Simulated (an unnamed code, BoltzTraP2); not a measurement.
**Carriers in KLiI2 (invented, alpha-NaFeO2 type)**

Wanted: the gap, valleys, effective masses and constant-relaxation-time transport of KLiI2 (invented, alpha-NaFeO2 type).

Calculated with the unnamed code; DFT PBE, scalar-relativistic, plane waves, PAW.

## 1. Set-up

The structure is trigonal, space group R-3m (No. 166). Conventional cell: a = 4.624 Å, b = 4.624 Å, c = 22.655 Å, α = 90.00°, β = 90.00°, γ = 120.00°. Nearest to Li lie 6 I at 3.27 Å. Nearest to K lie 6 I at 3.27 Å. Nearest to I lie 3 Li at 3.27 Å and 3 K at 3.27 Å. Farther neighbours and most contacts between anions are not listed.

## 2. A first look on a coarse mesh

A cheap first run: it tells metal from semiconductor and sets the mesh and the occupations of what follows.

Input file input.yaml:

```yaml
crystal:
  lattice:
    - [2.312239, 1.334972, 7.551742]
    - [-2.312239, 1.334972, 7.551742]
    - [0.0, -2.669944, 7.551742]
  atoms:
    - { symbol: Li, position: [1.0, 0.0, 0.0] }
    - { symbol: K, position: [0.5, 0.5, 0.5] }
    - { symbol: I, position: [0.25, 0.25, 0.25] }
    - { symbol: I, position: [0.75, 0.75, 0.75] }
kpoints:
  mp_grid: { grid: [6, 6, 6] }
hamiltonian:
  xc: pbe
scf:
  occupations: { method: gaussian, width: 0.1 }
output:
  forces: true
  stress: true
  eigenvalues: true
```

On the command line:

```bash
dft run input.yaml --threads 2 --pin off --max-ram 5120MiB --backend cpu --events-out ev --progress --plain --runs-dir out
```

Numbers of over 12 decimals in the logs are rounded to 6 here.

The program printed:

```text
basis.fft_grid_basis auto: the FFT boxes are laid along the combinations [[1, 0, -1], [0, 1, -1], [0, 0, 1]] of the cell's own vectors, 4.624, 4.624 and 8.010 Å long. The dense box has 32×32×54 points. Along the cell's own vectors, as sized, it would have 54×54×54, 2.85 times as many. Of the 12 symmetry operations that the crystal satisfies within crystal.symmetry.tolerance (time reversal apart; of a slab, those that [...]
Engine: dft, aarch64-unknown-linux-gnu
Pseudopotentials: kind: paw
Pseudopotential: Li, paw, valence charge 3, recommended cutoff 420 eV (normal), Li.paw
Pseudopotential: K, paw, valence charge 9, recommended cutoff 420 eV (normal), K.paw
Pseudopotential: I, paw, valence charge 17, recommended cutoff 420 eV (normal), I.paw
Functional definition: PBE
  parameter kappa = 0.804
  parameter beta = 0.066725
  exchange = pbe_x(kappa = kappa, mu = beta*pi^2/3)
  correlation = pbe_c(beta = beta)
Crystal: 4 atoms, lattice volume = 139.863 Å³
Basis set: ecut = 420 eV, 2743 PW (Γ), FFT grids on a1−a3, a2−a3, a3, exchange–correlation on 64×64×108 points (8 copies of the dense FFT grid, shifted against one another)
Bands: 28, of which v1, the nominal top of the filled ones, is band 23 counted from 1 (22 counted from 0)
Symmetry: 12 space group operations
Space group: R-3m (ITA 166), of the structure as read, at distance tolerance 5.2e-5 Å
k-points: 32 of 216
Non-local potential: Li, projectors of the file, l = 0: 3, l = 1: 2, l = 2: 1
Non-local potential: K, projectors of the file, l = 0: 3, l = 1: 2, l = 2: 2
Non-local potential: I, projectors of the file, l = 0: 2, l = 1: 2, l = 2: 2, l = 3: 2
PAW form: soft (Blöchl's): semilocal exchange-correlation on the pseudo side does not see the compensation charge
PAW one-centre angular grid: Li, 110 points (default); XC on 64 Gauss nodes
PAW one-centre angular grid: K, 110 points (default); XC on 64 Gauss nodes
PAW one-centre angular grid: I, 590 points (default); XC on 64 Gauss nodes
Initial density: superposition of atomic densities (neutral atoms: chi_scale 0, normalization atom), corrected by the library's trained network
Initial wavefunctions: pseudopotential atomic-orbital guess
Functional: x = pbe(κ = 0.804, μ = 0.219515), c = pbe(β = 0.066725)
SCF iter   1: F=—  HF=-16773.234544 eV  |F-HF|=—  |Δ(HF+E_count)|=         —  Δρ=6.15e-4  dr2=1.70e-3  ethr=1.77e-3  ⟨swp⟩=8.8  Hψ=4610  notcnv=0
preconditioner: auto → Resta (q_TF=auto, 2.267 Å⁻¹)  ε∞=2.6  [insulator: Δε(μ)=3.943 eV  Ē_g=11.747 eV  σ=0.100 eV  W_gap=1.00  n_scr=28 (ndim 8)  ℏωp=14.7 eV  f_vac=0.044  D(μ)=0.00/eV (n_scr^D=0)  ε∞_Penn≈2.6]
SCF iter   2: F=—  HF=-16773.232367 eV  |F-HF|=—  |Δ(HF+E_count)|=   2.18e-3  Δρ=3.76e-4  dr2=3.74e-4  ethr=3.70e-6  ⟨swp⟩=2.2  Hψ=1885  notcnv=0  defer=1
SCF iter   3: F=—  HF=-16773.232269 eV  |F-HF|=—  |Δ(HF+E_count)|=   9.81e-5  Δρ=1.49e-4  dr2=5.95e-5  ethr=8.14e-7  ⟨swp⟩=3.0  Hψ=1458  notcnv=0
automatic band count: iteration 3 solves 27 bands in place of 28: the levels show a gap, and the empty bands left out lie too high to hold charge; the band table lists the bands solved (type scf.n_extra_bands for more)
SCF iter   4: F=—  HF=-16773.232290 eV  |F-HF|=—  |Δ(HF+E_count)|=   2.11e-5  Δρ=4.32e-5  dr2=3.08e-6  ethr=1.29e-7  ⟨swp⟩=3.0  Hψ=1619  notcnv=0
SCF iter   5: F=—  HF=-16773.232296 eV  |F-HF|=—  |Δ(HF+E_count)|=   5.98e-6  Δρ=9.69e-6  dr2=1.43e-7  ethr=6.70e-9  ⟨swp⟩=3.0  Hψ=1577  notcnv=0
SCF iter   6: F=-16773.232296 eV  HF=-16773.232296 eV  |F-HF|=3.53e-9  |Δ(HF+E_count)|=   6.78e-8  Δρ=1.94e-6  dr2=5.92e-9  ethr=2.17e-10  ⟨swp⟩=7.5  Hψ=3827  notcnv=0
SCF 1 converged in 6 iterations: F = -16773.232296 eV  dr2 = 5.92e-9
  greatest PAW one-centre occupation: 1.000 electrons in one spin orbital (limit 2), on the Li atom at site 0 (counted from 0), in its partial waves of l = 0
SCF converged after 6 iterations
Free energy (F): -16773.232296 eV
Harris-Foulkes:  -16773.232296 eV  (|F-HF|=3.53e-9)
Internal energy: -16773.232296 eV  (E = F + TS)
E sigma→0 (E₀):  -16773.232296 eV
Fermi energy:    5.063126 eV
--- Per-component energies (eV) ---
  E_band       = -989.924170
  E_kinetic    = 654.293769
  E_local      = -5035.363240  (includes V_loc(G=0)·N_el)
  E_nonlocal   = -200.728669
  E_hartree    = 2453.235169
  E_xc         = -402.561645
  E_vxc        = -436.666419  (∫ρ·V_xc dr)
  E_paw        = -10437.180331  (= ΣΔE_a)
  E_vpaw       = -877.934423  (= ΣTr[D̂ρ^β])
  E_aug_tail   = 0.000029  (compensation charges beyond the density's cutoff)
  E_ewald      = -3804.927379
  E_smearing   = -0.000000  (= −TS)
  E_closure    = -0.000000  (closes the sum)
  Σ components = -16773.232296   (vs F -16773.232296, Δ=0.00e0)
--- Forces (eV/Å), atoms counted from 1 ---
  atom   1  Li     0.00000000    -0.00000000     0.00000000
  atom   2  K     -0.00000000     0.00000000     0.00000000
  atom   3  I      0.00000000     0.00000000     0.93531514
  atom   4  I     -0.00000000    -0.00000000    -0.93531514
  max |Σ_I F_I| component: 1.11e-16 eV/Å
--- Stress (GPa, compression-positive) ---
        1.484331       0.000000      -0.000000
        0.000000       1.484331       0.000000
       -0.000000       0.000000       1.317905
  P = ⅓ Tr σ = 1.4289 GPa (14.289 kbar)
--- Band table (eV; the first three rows and the last of 32) ---
  k-point 0: bands = [... 19 lower, 2.6979, 3.0814, 3.0877, 3.0877, 7.0367, 8.1172, 10.0077, 10.0165]
  k-point 1: bands = [... 19 lower, 2.5531, 2.6309, 2.9827, 2.9921, 7.6995, 8.5936, 9.3940, 9.7615]
  k-point 2: bands = [... 19 lower, 1.8825, 2.4865, 2.6823, 2.8117, 8.4407, 8.5899, 9.5855, 9.8516]
  k-point 31: bands = [... 19 lower, 2.7738, 2.7738, 3.0009, 3.0009, 7.9172, 8.1634, 9.5865, 9.5865]
```

Run time: 3 s. Hardware: 2 threads of Arm Neoverse V2, shared host; peak memory 0.42 GiB; 5.9 s of CPU time.

The column dr2 measures how far the density is from self-consistency, as an energy; F and HF (Harris–Foulkes) agree once it is small.

This step gave:

```
free energy                         : -16773.2323 eV
pressure                            : 1.429 GPa
energy per atom                     : -4193.3081 eV
volume per atom                     : 34.97 Å³
VBM k                               : 0, 0, 0
CBM k                               : 0, 0, 0
gap on the ground-state mesh        : 3.949 eV
direct gap on the ground-state mesh : 3.949 eV
```

Force by atom:

```
atom  x (eV/Å)  y (eV/Å)  z (eV/Å)   size
 Li1     0.000     0.000     0.000  0.000
  K2     0.000     0.000     0.000  0.000
  I3     0.000     0.000     0.935  0.935
  I4     0.000     0.000    -0.935  0.935
```

The cell starts compressed (1.4 GPa), and the mesh shows a gap of 3.95 eV.

## 3. Rough relaxation

The start is far from rest, so a rough relaxation on the coarse mesh comes first.

input.yaml, as its differences from that of step 2:

```diff
@@ -20 +20,6 @@
   eigenvalues: true
+relax:
+  adjacent_minimum: "off"
+  f_tol: 0.05
+  max_steps: 80
+  cell: { stress_tol: 0.5 }
```

The program printed:

```text
[...]
Crystal: 4 atoms, lattice volume = 139.863 Å³
Basis set: ecut = 420 eV, 2743 PW (Γ), FFT grids on a1−a3, a2−a3, a3, exchange–correlation on 64×64×108 points (8 copies of the dense FFT grid, shifted against one another)
Bands: 28, of which v1, the nominal top of the filled ones, is band 23 counted from 1 (22 counted from 0)
Symmetry: 12 space group operations
[...]
k-points: 32 of 216
[...]
SCF iter   1: F=—  HF=-16773.234544 eV  |F-HF|=—  |Δ(HF+E_count)|=         —  Δρ=6.15e-4  dr2=1.70e-3  ethr=1.77e-3  ⟨swp⟩=8.8  Hψ=4610  notcnv=0
[...]
SCF iter   6: F=-16773.232296 eV  HF=-16773.232296 eV  |F-HF|=3.40e-9  |Δ(HF+E_count)|=   6.87e-8  Δρ=1.94e-6  dr2=5.93e-9  ethr=2.17e-10  ⟨swp⟩=10.9  Hψ=4370  notcnv=0
SCF 1 converged in 6 iterations: F = -16773.232296 eV  dr2 = 5.93e-9
[...]
relax step   1: F+E_penalty+E_count = -16773.23229633 eV  Δ(F+E_penalty+E_count) = +0.000e0 eV  max|allowed force component| = 9.353e-1 eV/Å  Δτ_max = 0.0000 Å  P = +1.429 GPa  Ω = 139.863 Å³  (6 SCF iters, dr2 threshold 1.00e-7 eV, accepted)
Crystal: 4 atoms, lattice volume = 141.925 Å³
Basis set: ecut = 420 eV, 2791 PW (Γ), FFT grids on a1−a3, a2−a3, a3, exchange–correlation on 64×64×108 points (8 copies of the dense FFT grid, shifted against one another)
[...]
iter 1 solved again at ethr=7.94e-5 eV; its pass at ethr=3.10e-3 eV (dr2=3.65e-2 eV) is discarded
[...]
SCF iter   6: F=-16773.497500 eV  HF=-16773.497500 eV  |F-HF|=1.80e-8  |Δ(HF+E_count)|=   8.69e-7  Δρ=1.06e-5  dr2=1.12e-7  ethr=8.70e-10  ⟨swp⟩=8.9  Hψ=4696  notcnv=0
SCF 2 converged in 6 iterations: F = -16773.497500 eV  dr2 = 1.12e-7
relax step   2: F+E_penalty+E_count = -16773.49750018 eV  Δ(F+E_penalty+E_count) = -2.652e-1 eV  max|allowed force component| = 3.379e-1 eV/Å  Δτ_max = 0.1999 Å  P = +0.433 GPa  Ω = 141.925 Å³  energy of the carried Pulay correction = -1.215e-4 eV  (6 SCF iters, dr2 threshold 4.00e-7 eV, accepted)
Crystal: 4 atoms, lattice volume = 142.625 Å³
Basis set: ecut = 420 eV, 2821 PW (Γ), FFT grids on a1−a3, a2−a3, a3, exchange–correlation on 64×64×108 points (8 copies of the dense FFT grid, shifted against one another)
[...]
SCF iter   6: F=-16773.544338 eV  HF=-16773.544338 eV  |F-HF|=3.66e-9  |Δ(HF+E_count)|=   9.80e-7  Δρ=9.49e-6  dr2=9.49e-8  ethr=8.70e-10  ⟨swp⟩=8.6  Hψ=4601  notcnv=0
SCF 3 converged in 6 iterations: F = -16773.544338 eV  dr2 = 9.49e-8
relax step   3: F+E_penalty+E_count = -16773.54433782 eV  Δ(F+E_penalty+E_count) = -4.684e-2 eV  max|allowed force component| = 2.473e-2 eV/Å  Δτ_max = 0.1215 Å  P = +0.162 GPa  Ω = 142.625 Å³  energy of the carried Pulay correction = -1.623e-4 eV  (6 SCF iters, dr2 threshold 4.00e-7 eV, accepted)
Basis set: ecut = 420 eV, 2821 PW (Γ), FFT grids on a1−a3, a2−a3, a3, exchange–correlation on 64×64×120 points (8 copies of the dense FFT grid, shifted against one another)
[...]
SCF iter   5: F=-16773.544492 eV  HF=-16773.544492 eV  |F-HF|=1.23e-8  |Δ(HF+E_count)|=   5.05e-7  Δρ=8.50e-7  dr2=9.64e-10  ethr=8.70e-12  ⟨swp⟩=7.5  Hψ=3988  notcnv=0
SCF 4 converged in 5 iterations: F = -16773.544492 eV  dr2 = 9.64e-10
relax step   4: F+E_penalty+E_count = -16773.54449211 eV  Δ(F+E_penalty+E_count) = -1.543e-4 eV  max|allowed force component| = 2.438e-2 eV/Å  Δτ_max = 0.0000 Å  P = +0.162 GPa  Ω = 142.625 Å³  stress off target by 4.48e-1 GPa  SCF on the basis re-selected at this cell (its energy is not comparable with the rows above)  (5 SCF iters)
basis re-selected at this cell: Δ(F+E_penalty+E_count) = -1.543e-4 eV, ΔP = -0.001 GPa vs the last step (what re-selecting the basis moved, of the pressure what is left beyond the Pulay correction that the steps carried, after the strain that the cell walked since its last selection, with what the two solves' SCF thresholds leave and, on support functions, any second-order correction that the steps lacked; it is no measure of the basis error at this ecutwfc). The dense FFT grid was sized anew with the basis: this SCF ran on 32×32×60 points, the steps before it on 32×32×54, so part of this shift can come from that change (see relax.cell in the input reference). [rest of the remark cut]
SCF converged after 5 iterations
Free energy (F): -16773.544492 eV
[...]
Internal energy: -16773.544492 eV  (E = F + TS)
E sigma→0 (E₀):  -16773.544492 eV
Fermi energy:    4.959843 eV
[...]
--- Forces (eV/Å), atoms counted from 1 ---
  atom   1  Li     0.00000000     0.00000000     0.00000000
  atom   2  K     -0.00000000    -0.00000000    -0.00000000
  atom   3  I     -0.00000000    -0.00000000    -0.02438186
  atom   4  I      0.00000000     0.00000000     0.02438186
  max |Σ_I F_I| component: 4.21e-30 eV/Å
--- Stress (GPa, compression-positive) ---
        0.018421       0.000000      -0.000000
        0.000000       0.018421       0.000000
       -0.000000       0.000000       0.447776
  P = ⅓ Tr σ = 0.1615 GPa (1.615 kbar)
--- Band table (eV; the first three rows and the last of 32) ---
  k-point 0: bands = [... 19 lower, 2.6592, 2.9889, 2.9889, 3.0576, 6.8621, 7.9053, 9.3121, 9.7207, ... 1 higher]
  k-point 1: bands = [... 19 lower, 2.5042, 2.5090, 2.9508, 2.9815, 7.5321, 8.4123, 9.2561, 9.4451, ... 1 higher]
  k-point 2: bands = [... 19 lower, 1.9566, 2.2491, 2.7414, 2.8513, 8.3599, 8.5453, 8.9259, 9.9883, ... 1 higher]
  k-point 31: bands = [... 19 lower, 2.7698, 2.7698, 2.8675, 2.8675, 7.7811, 8.0800, 8.6869, 9.3480, ... 1 higher]
--- Relaxed structure (3 steps of the walk, 3 accepted, 1 SCFs on fresh bases) ---
  F+E_penalty+E_count = -16773.54449211 eV   max|allowed force component| = 2.438e-2 eV/Å   (the final SCF, on the basis selected at the relaxed cell)
  cell:  # Å, volume = 142.6251 Å³
    - [2.312975, 1.335397, 7.695971]
    - [-2.312975, 1.335397, 7.695971]
    - [0, -2.670794, 7.695971]
  atoms:
    - { symbol: Li, position: [1.0, -5.551115123125783e-17, 0.0] }
    - { symbol: K, position: [0.500000, 0.500000, 0.500000] }
    - { symbol: I, position: [0.264185, 0.264185, 0.264185] }
    - { symbol: I, position: [0.735815, 0.735815, 0.735815] }
```

The job ended after 14 s (2 threads; peak memory 0.45 GiB).

The steps of the relaxation:

```
step  energy less that of the first step (eV)  largest force component (eV/Å)  pressure (GPa)  volume (Å³)
   1                                   0.0000                          0.9353            1.43       139.86
   2                                  -0.2652                          0.3379            0.43       141.93
   3                                  -0.3120                          0.0247            0.16       142.63
  4*                                  -0.3122                          0.0244            0.16       142.63
```

Relaxation steps marked * repeat the geometry before them on a plane-wave basis chosen anew for their cell, so energy and pressure can jump there.

The run keeps the 12 symmetry operations that it works with, so distortions that break them were not tested.

```
conventional cell, symmetrised  before   after  change
                         a (Å)   4.624   4.626  +0.0 %
                         b (Å)   4.624   4.626  +0.0 %
                         c (Å)  22.655  23.088  +1.9 %
              volume (Å³/atom)   34.97   35.66  +2.0 %
```

The atoms that moved most (Å, as changes of fractional coordinates times the final cell):

```
atom     dx     dy      dz  length
  I4  0.000  0.000  -0.328   0.328
  I3  0.000  0.000   0.328   0.328
```

The relaxed structure:

```xyz
4
Lattice="2.3130 1.3354 7.6960 -2.3130 1.3354 7.6960 0.0000 -2.6708 7.6960" Properties=species:S:1:pos:R:3 pbc="T T T"
Li    2.3130    1.3354    7.6960
K     0.0000    0.0000   11.5440
I     0.0000    0.0000    6.0995
I     0.0000    0.0000   16.9884
```

This step gave:

- free energy: -16773.5445 eV
- pressure: 0.1615 GPa
- energy per atom: -4193.3861 eV
- volume per atom: 35.66 Å³
- gap on the ground-state mesh: 3.804 eV
- direct gap on the ground-state mesh: 3.804 eV

The relaxation ends with a largest force component of 0.024 eV/Å and a pressure of 0.16 GPa.

## 4. Relaxing the structure

Band edges move by tens of meV for each per cent of volume, so cell and ions are relaxed before anything is read from the bands.

Input file input.yaml:

```yaml
crystal:
  lattice:
    - [2.3129753282, 1.3353969284, 7.6959709743]
    - [-2.3129753282, 1.3353969284, 7.6959709743]
    - [0.0, -2.6707938568, 7.6959709743]
  atoms:
    - { symbol: Li, position: [1.0, 0.0, 0.0] }
    - { symbol: K, position: [0.5, 0.5, 0.5] }
    - { symbol: I, position: [0.2641851828, 0.2641851828, 0.2641851828] }
    - { symbol: I, position: [0.7358148172, 0.7358148172, 0.7358148172] }
kpoints:
  mp_grid: { grid: [6, 6, 6] }
hamiltonian:
  xc: pbe
scf:
  occupations: { method: gaussian, width: 0.02 }
output:
  forces: true
  stress: true
  eigenvalues: true
relax:
  adjacent_minimum: "off"
  f_tol: 0.005
  max_steps: 80
  cell: { stress_tol: 0.05 }
```

The program printed:

```text
[...]
Crystal: 4 atoms, lattice volume = 142.625 Å³
Basis set: ecut = 420 eV, 2821 PW (Γ), FFT grids on a1−a3, a2−a3, a3, exchange–correlation on 64×64×120 points (8 copies of the dense FFT grid, shifted against one another)
Bands: 28, of which v1, the nominal top of the filled ones, is band 23 counted from 1 (22 counted from 0)
Symmetry: 12 space group operations
[...]
--- Relaxed structure (4 steps of the walk, 4 accepted, 1 SCFs on fresh bases) ---
[...]
cell:  # Å, volume = 143.8814 Å³
    - [2.300253, 1.328051, 7.849877]
    - [-2.300253, 1.328051, 7.849877]
    - [0, -2.656103, 7.849877]
  atoms:
    - { symbol: Li, position: [1.0, 0.0, 5.551115123125783e-17] }
    - { symbol: K, position: [0.500000, 0.500000, 0.500000] }
    - { symbol: I, position: [0.263937, 0.263937, 0.263937] }
    - { symbol: I, position: [0.736063, 0.736063, 0.736063] }
[key lines of the parts left out:]
SCF converged after 8 iterations
Free energy (F): -16773.548546 eV
Fermi energy:    4.850990 eV
P = ⅓ Tr σ = -0.0086 GPa (-0.086 kbar)
```

Elapsed: 18 s, on 2 threads; peak memory 0.46 GiB.

Relaxation path:

```
step  energy less that of the first step (eV)  largest force component (eV/Å)  pressure (GPa)  volume (Å³)
   1                                   0.0000                          0.0244            0.16       142.63
   2                                  -0.0024                          0.0501            0.02       143.96
   3                                  -0.0036                          0.0204            0.01       143.91
   4                                  -0.0040                          0.0020           -0.01       143.88
  5*                                  -0.0041                          0.0021           -0.01       143.88
```

Relaxation steps marked * repeat the geometry before them on a plane-wave basis chosen anew for their cell, so energy and pressure can jump there.

Forces are held to the 12 operations that the run works with; a distortion that breaks them can't arise in this run.

```
conventional cell, symmetrised  before   after  change
                         a (Å)   4.626   4.601  -0.6 %
                         b (Å)   4.626   4.601  -0.6 %
                         c (Å)  23.088  23.550  +2.0 %
              volume (Å³/atom)   35.66   35.97  +0.9 %
```

This step gave:

```yaml
free_energy: -16773.5485 eV
pressure: -0.008556 GPa
energy_per_atom: -4193.3871 eV
volume_per_atom: 35.97 Å³
gap_on_the_ground_state_mesh: 3.798 eV
direct_gap_on_the_ground_state_mesh: 3.798 eV
```

The relaxation ends with a largest force component of 0.0021 eV/Å and a pressure of -0.01 GPa. The value for the gap on the ground-state mesh stays at 3.80 eV, as in step 3 (changed since: smearing width 0.02 eV and other force threshold).

[end of part 1 of 4]

[Launcher and loader lines and one remark on files are left out of these logs.]

[Logs are printed without paths, hosts, clocks, repeated set-up lines and the standing remarks that a program may print on its own settings, such as how far it seeks lower states.]

[Hosts, paths, dates, database ids (printed as entryN), source tags and the programs' standing remarks are cut or masked in the printed files.]
